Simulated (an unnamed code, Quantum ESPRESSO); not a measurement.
**MgAgI3 (Pm-3m): zone-centre phonons**

Which modes does MgAgI3 (Pm-3m) have at the zone centre?

Method: DFT LDA, scalar-relativistic, plane waves, PseudoDojo norm-conserving pseudopotentials, in Quantum ESPRESSO 8.0 development, patched.

The structure was built from a prototype and need not be the compound's stable phase.

### Step 1. The structure

The structure is cubic, space group Pm-3m (No. 221). The conventional cell has a = 5.665 Å, b = 5.665 Å, c = 5.665 Å, α = 90.00°, β = 90.00°, γ = 90.00°. Nearest to Ag lie 12 I at 4.01 Å. Nearest to Mg lie 6 I at 2.83 Å. I has 2 Mg at 2.83 Å nearest. Farther neighbours and most contacts between anions are not listed.

### Step 2. A probe with smearing

A cheap run with smearing and empty bands tells whether the crystal has a gap, which decides between fixed occupations and smearing later on.

The input, probe.in:

```
&control
   calculation = 'scf'
   prefix = 'x'
   outdir = './tmp'
   pseudo_dir = './pseudo'
   tprnfor = .true.
   tstress = .true.
   verbosity = 'high'
/
&system
   ibrav = 0
   nat = 5
   ntyp = 3
   ecutwfc = 86.0
   occupations = 'smearing'
   smearing = 'gaussian'
   degauss = 0.01
/
&electrons
   conv_thr = 1.0d-07
   mixing_beta = 0.7
   electron_maxstep = 100
/
ATOMIC_SPECIES
 Ag    107.8682  Ag.upf
 Mg     24.3050  Mg.upf
 I     126.9045  I.upf
CELL_PARAMETERS angstrom
     5.664800000    0.000000000    0.000000000
     0.000000000    5.664800000    0.000000000
     0.000000000    0.000000000    5.664800000
ATOMIC_POSITIONS crystal
 Ag     0.000000000   0.000000000   0.000000000
 Mg     0.500000000   0.500000000   0.500000000
 I      0.500000000   0.500000000   0.000000000
 I      0.500000000   0.000000000   0.500000000
 I      0.000000000   0.500000000   0.500000000
K_POINTS automatic
 4 4 4 0 0 0
```

Started as:

```sh
> OMP_NUM_THREADS=1 mpirun -n 4 pw.x -nk 4 -in probe.in > probe.out
```

Log:

```text
[banners, grids, parts of the stress and lines that vanish by symmetry left out]
Program PWSCF v.8.0dev
     Message from routine setup:
     using ibrav=0 with symmetry is DISCOURAGED, use correct ibrav instead
[...]
kinetic-energy cutoff     =      86.0000  Ry
     charge density cutoff     =     344.0000  Ry
     scf convergence threshold =      1.0E-07
[...]
Exchange-correlation= SLA-PW-NOGX-NOGC
                           (   1   4   0   0   0   0   0)
[...]
48 Sym. Ops., with inversion, found
[...]
(     0          1          0      )
                  (     0          0          1      )
[...]
(  0.0000000  1.0000000  0.0000000 )
                  (  0.0000000  0.0000000  1.0000000 )
[...]
(     0         -1          0      )
                  (     0          0          1      )
[...]
( -1.0000000  0.0000000  0.0000000 )
                  (  0.0000000  1.0000000  0.0000000 )
[...]
number of k points=    10  Gaussian smearing, width (Ry)=  0.0100
[...]
End of self-consistent calculation
[...]
the Fermi energy is     3.7385 ev
!    total energy              =    -506.66353739 Ry
[...]
convergence has been achieved in   7 iterations
[...]
atom    1 type  1   force =     0.00000000    0.00000000    0.00000000
     atom    2 type  2   force =     0.00000000    0.00000000    0.00000000
     atom    3 type  3   force =     0.00000000    0.00000000    0.00000000
     atom    4 type  3   force =     0.00000000    0.00000000    0.00000000
     atom    5 type  3   force =     0.00000000    0.00000000    0.00000000
[...]
Total force =     0.000000     Total SCF correction =     0.000000
[...]
total   stress  (Ry/bohr**3)                   (kbar)     P=      -17.54
[...]
XML data file, charge density, pseudopotentials, collected wavefunctions

   JOB DONE.
```

It took 18 s on 4 MPI ranks of Arm Neoverse V1, shared host; 72 s of CPU time.

Read from the output:

```
volume per atom   : 36.36 Å³
pressure          : -1.754 GPa
gap on the k-mesh : 0 eV
```

No gap opens on this mesh, so smearing is kept; the start stands at -1.8 GPa.

### Step 3. Relaxation

The relaxation runs at a cutoff a fifth above that of the response, since stress converges more slowly with the basis than frequencies do. Forces and stress are brought to rest with tight thresholds.

The input, relax.in:

```
&control
   calculation = 'vc-relax'
   prefix = 'x'
   outdir = './tmp'
   pseudo_dir = './pseudo'
   tprnfor = .true.
   tstress = .true.
   forc_conv_thr = 2.0d-05
   etot_conv_thr = 1.0d-07
   nstep = 40
/
&system
   ibrav = 0
   nat = 5
   ntyp = 3
   ecutwfc = 103
   occupations = 'smearing'
   smearing = 'mv'
   degauss = 0.02
/
&electrons
   conv_thr = 1.0d-11
   mixing_beta = 0.7
   electron_maxstep = 100
/
&ions
/
&cell
   press_conv_thr = 0.2
/
ATOMIC_SPECIES
 Ag    107.8682  Ag.upf
 Mg     24.3050  Mg.upf
 I     126.9045  I.upf
CELL_PARAMETERS angstrom
     5.664800000    0.000000000    0.000000000
     0.000000000    5.664800000    0.000000000
     0.000000000    0.000000000    5.664800000
ATOMIC_POSITIONS crystal
 Ag     0.000000000   0.000000000   0.000000000
 Mg     0.500000000   0.500000000   0.500000000
 I      0.500000000   0.500000000   0.000000000
 I      0.500000000   0.000000000   0.500000000
 I      0.000000000   0.500000000   0.500000000
K_POINTS automatic
 6 6 6 0 0 0
```

Started as:

```sh
> OMP_NUM_THREADS=1 mpirun -n 4 pw.x -nk 4 -in relax.in > relax.out
```

Log:

```text
[banners, grids, parts of the stress and lines that vanish by symmetry left out]
[banner, memory and clock lines left out]
Program PWSCF v.8.0dev

[...]
kinetic-energy cutoff     =     103.0000  Ry
     charge density cutoff     =     412.0000  Ry
     scf convergence threshold =      1.0E-11
[...]
energy convergence thresh.=      1.0E-07
     force convergence thresh. =      2.0E-05
     press convergence thresh. =      2.0E-01
     Exchange-correlation= SLA-PW-NOGX-NOGC
                           (   1   4   0   0   0   0   0)
[...]
48 Sym. Ops., with inversion, found
[...]
number of k points=    20  Marzari-Vanderbilt smearing, width (Ry)=  0.0200
[...]
End of self-consistent calculation
[...]
the Fermi energy is     3.6734 ev
!    total energy              =    -506.66116755 Ry
[...]
convergence has been achieved in  10 iterations
[...]
atom    1 type  1   force =     0.00000000    0.00000000    0.00000000
     atom    2 type  2   force =     0.00000000    0.00000000    0.00000000
     atom    3 type  3   force =     0.00000000    0.00000000    0.00000000
     atom    4 type  3   force =     0.00000000    0.00000000    0.00000000
     atom    5 type  3   force =     0.00000000    0.00000000    0.00000000
     Total force =     0.000000     Total SCF correction =     0.000000
[...]
total   stress  (Ry/bohr**3)                   (kbar)     P=      -17.37
[...]
number of bfgs steps    =   0
[...]
CELL_PARAMETERS (angstrom)
[...]
ATOMIC_POSITIONS (crystal)
Ag               0.0000000000        0.0000000000        0.0000000000
Mg               0.5000000000        0.5000000000        0.5000000000
I                0.5000000000        0.5000000000        0.0000000000
I                0.5000000000        0.0000000000        0.5000000000
[...]
New effective cutoffs (rho, wfc):  414.12  103.61
[...]
End of self-consistent calculation
[...]
the Fermi energy is     3.7647 ev
!    total energy              =    -506.66238276 Ry
[...]
convergence has been achieved in   7 iterations
[...]
atom    1 type  1   force =     0.00000000    0.00000000    0.00000000
     atom    2 type  2   force =     0.00000000    0.00000000    0.00000000
     atom    3 type  3   force =     0.00000000    0.00000000    0.00000000
     atom    4 type  3   force =     0.00000000    0.00000000    0.00000000
     atom    5 type  3   force =     0.00000000    0.00000000    0.00000000
     Total force =     0.000000     Total SCF correction =     0.000000
[...]
total   stress  (Ry/bohr**3)                   (kbar)     P=      -15.61
[...]
number of bfgs steps    =   1
[...]
WARNING: bfgs curvature condition failed, Theta= 0.896
[...]
CELL_PARAMETERS (angstrom)
[...]
ATOMIC_POSITIONS (crystal)
[...]
New effective cutoffs (rho, wfc):  417.83  104.53
[...]
End of self-consistent calculation
[...]
the Fermi energy is     3.9037 ev
!    total energy              =    -506.66394179 Ry
[...]
convergence has been achieved in   8 iterations
[...]
atom    1 type  1   force =     0.00000000    0.00000000    0.00000000
     atom    2 type  2   force =     0.00000000    0.00000000    0.00000000
     atom    3 type  3   force =     0.00000000    0.00000000    0.00000000
[...]
Total force =     0.000000     Total SCF correction =     0.000000
[...]
total   stress  (Ry/bohr**3)                   (kbar)     P=       -8.19
[...]
number of bfgs steps    =   3
[...]
CELL_PARAMETERS (angstrom)
[...]
ATOMIC_POSITIONS (crystal)
[...]
New effective cutoffs (rho, wfc):  432.17  108.12
[...]
End of self-consistent calculation
[...]
the Fermi energy is     4.4461 ev
!    total energy              =    -506.66670701 Ry
[...]
convergence has been achieved in  10 iterations
[...]
Total force =     0.000000     Total SCF correction =     0.000000
[...]
total   stress  (Ry/bohr**3)                   (kbar)     P=       -0.36
[...]
number of bfgs steps    =   4
[...]
CELL_PARAMETERS (angstrom)
[...]
ATOMIC_POSITIONS (crystal)
[...]
New effective cutoffs (rho, wfc):  432.56  108.22
[...]
End of self-consistent calculation
[...]
the Fermi energy is     4.4611 ev
!    total energy              =    -506.66670879 Ry
[...]
convergence has been achieved in   7 iterations
[...]
Total force =     0.000000     Total SCF correction =     0.000000
[...]
total   stress  (Ry/bohr**3)                   (kbar)     P=        0.02
[...]
number of bfgs steps    =   5
[...]
CELL_PARAMETERS (angstrom)
[...]
ATOMIC_POSITIONS (crystal)
[...]
New effective cutoffs (rho, wfc):  432.54  108.22
[...]
End of self-consistent calculation
[...]
the Fermi energy is     4.4603 ev
!    total energy              =    -506.66670880 Ry
[...]
convergence has been achieved in   5 iterations
[...]
atom    3 type  3   force =     0.00000000    0.00000000    0.00000000
     atom    4 type  3   force =     0.00000000    0.00000000    0.00000000
     atom    5 type  3   force =     0.00000000    0.00000000    0.00000000
     Total force =     0.000000     Total SCF correction =     0.000000
[...]
total   stress  (Ry/bohr**3)                   (kbar)     P=       -0.00
[...]
bfgs converged in   7 scf cycles and   6 bfgs steps
[...]
End of BFGS Geometry Optimization
     Final enthalpy           =    -506.6667087970 Ry
     File ./tmp/x.bfgs deleted, as requested
[...]
CELL_PARAMETERS (angstrom)
[...]
ATOMIC_POSITIONS (crystal)
[...]
I                0.5000000000        0.0000000000        0.5000000000
I                0.0000000000        0.5000000000        0.5000000000
[...]
Final scf calculation at the relaxed structure.
[...]
kinetic-energy cutoff     =     103.0000  Ry
     charge density cutoff     =     412.0000  Ry
     scf convergence threshold =      1.0E-13
[...]
press convergence thresh. =      2.0E-01
     Exchange-correlation= SLA-PW-NOGX-NOGC
                           (   1   4   0   0   0   0   0)
[...]
48 Sym. Ops., with inversion, found
[...]
number of k points=    20  Marzari-Vanderbilt smearing, width (Ry)=  0.0200
[...]
End of self-consistent calculation
[...]
the Fermi energy is     4.4603 ev
!    total energy              =    -506.66670280 Ry
[...]
convergence has been achieved in  12 iterations
[...]
atom    1 type  1   force =     0.00000000    0.00000000    0.00000000
     atom    2 type  2   force =     0.00000000    0.00000000    0.00000000
     atom    3 type  3   force =     0.00000000    0.00000000    0.00000000
     atom    4 type  3   force =     0.00000000    0.00000000    0.00000000
     atom    5 type  3   force =     0.00000000    0.00000000    0.00000000
     Total force =     0.000000     Total SCF correction =     0.000000
[...]
total   stress  (Ry/bohr**3)                   (kbar)     P=       -0.00
[...]
XML data file, charge density, pseudopotentials, collected wavefunctions
```

Run time: 7 min. Hardware: 4 MPI ranks; 28 min of CPU time.

The steps of the relaxation:

| step | energy less that of the first step (eV) | largest force (eV/Å) | pressure (GPa) | volume (Å³) |
| --- | --- | --- | --- | --- |
| 1 | 0.0000 | 0.0000 | -1.74 | 181.78 |
| 2 | -0.0165 | 0.0000 | -1.56 | 180.18 |
| 3 | -0.0377 | 0.0000 | -1.28 | 177.79 |
| 4 | -0.0611 | 0.0000 | -0.82 | 174.24 |
| 5 | -0.0754 | 0.0000 | -0.04 | 169.01 |
| 6 | -0.0754 | 0.0000 | 0.00 | 168.78 |
| 7 | -0.0754 | 0.0000 | 0.00 | 168.79 |
| 8 | -0.0753 | 0.0000 | 0.00 | 168.79 |

| conventional cell, symmetrised | before | after | change |
| --- | --- | --- | --- |
| a (Å) | 5.665 | 5.527 | -2.4 % |
| b (Å) | 5.665 | 5.527 | -2.4 % |
| c (Å) | 5.665 | 5.527 | -2.4 % |
| volume (Å³/atom) | 36.36 | 33.76 | -7.1 % |

The last row of the table of steps is pw.x's closing run on a basis chosen anew for the final cell, so its energy can jump.

Read from the output:

| Quantity | Value |
| --- | --- |
| volume per atom | 33.76 Å³ |
| pressure | 0 GPa |

The volume changes by -7.1 % from the cell with which this run began.

### Step 4. Ground state

The response is built on this ground state, so it is converged far tighter than an energy would need. Smearing stays on, as the first look found no gap above 0.3 eV.

The input, scf.in:

```
&control
   calculation = 'scf'
   prefix = 'x'
   outdir = './tmp'
   pseudo_dir = './pseudo'
   tprnfor = .true.
   tstress = .true.
/
&system
   ibrav = 0
   nat = 5
   ntyp = 3
   ecutwfc = 86.0
   occupations = 'smearing'
   smearing = 'mv'
   degauss = 0.02
/
&electrons
   conv_thr = 1.0d-12
   mixing_beta = 0.7
   electron_maxstep = 100
/
ATOMIC_SPECIES
 Ag    107.8682  Ag.upf
 Mg     24.3050  Mg.upf
 I     126.9045  I.upf
CELL_PARAMETERS angstrom
     5.526510320    0.000000000    0.000000000
     0.000000000    5.526510320    0.000000000
     0.000000000    0.000000000    5.526510320
ATOMIC_POSITIONS crystal
 Ag     0.000000000   0.000000000   0.000000000
 Mg     0.500000000   0.500000000   0.500000000
 I      0.500000000   0.500000000   0.000000000
 I      0.500000000   0.000000000   0.500000000
 I      0.000000000   0.500000000   0.500000000
K_POINTS automatic
 6 6 6 0 0 0
```

Started as:

```sh
> OMP_NUM_THREADS=1 mpirun -n 4 pw.x -nk 4 -in scf.in > scf.out
```

Log:

```text
[banners, grids, parts of the stress and lines that vanish by symmetry left out]
[banner, memory and clock lines left out]
Program PWSCF v.8.0dev

[...]
kinetic-energy cutoff     =      86.0000  Ry
     charge density cutoff     =     344.0000  Ry
     scf convergence threshold =      1.0E-12
[...]
Exchange-correlation= SLA-PW-NOGX-NOGC
                           (   1   4   0   0   0   0   0)
[...]
48 Sym. Ops., with inversion, found
[...]
number of k points=    20  Marzari-Vanderbilt smearing, width (Ry)=  0.0200
[...]
End of self-consistent calculation
[...]
the Fermi energy is     4.4604 ev
!    total energy              =    -506.66661226 Ry
[...]
convergence has been achieved in  11 iterations
[...]
atom    1 type  1   force =     0.00000000    0.00000000    0.00000000
     atom    2 type  2   force =     0.00000000    0.00000000    0.00000000
     atom    3 type  3   force =     0.00000000    0.00000000    0.00000000
     atom    4 type  3   force =     0.00000000    0.00000000    0.00000000
     atom    5 type  3   force =     0.00000000    0.00000000    0.00000000
     Total force =     0.000000     Total SCF correction =     0.000000
[...]
total   stress  (Ry/bohr**3)                   (kbar)     P=       -0.09
[...]
XML data file, charge density, pseudopotentials, collected wavefunctions
```

The job ended after 40 s (4 MPI ranks; 2.6 min of CPU time).

Read from the output:

* pressure: -0.009 GPa

The cell stands at -0.009 GPa, close enough for phonons.

[end of part 1 of 3]

[Host names and launcher messages were left out of these logs when they were recorded.]

[Logs are printed without paths, hosts, clocks, repeated set-up lines and the standing remarks that a program may print on its own settings, such as how far it seeks lower states.]

[Hosts, paths, dates, database ids (printed as entryN), source tags and the programs' standing remarks are cut or masked in the printed files.]
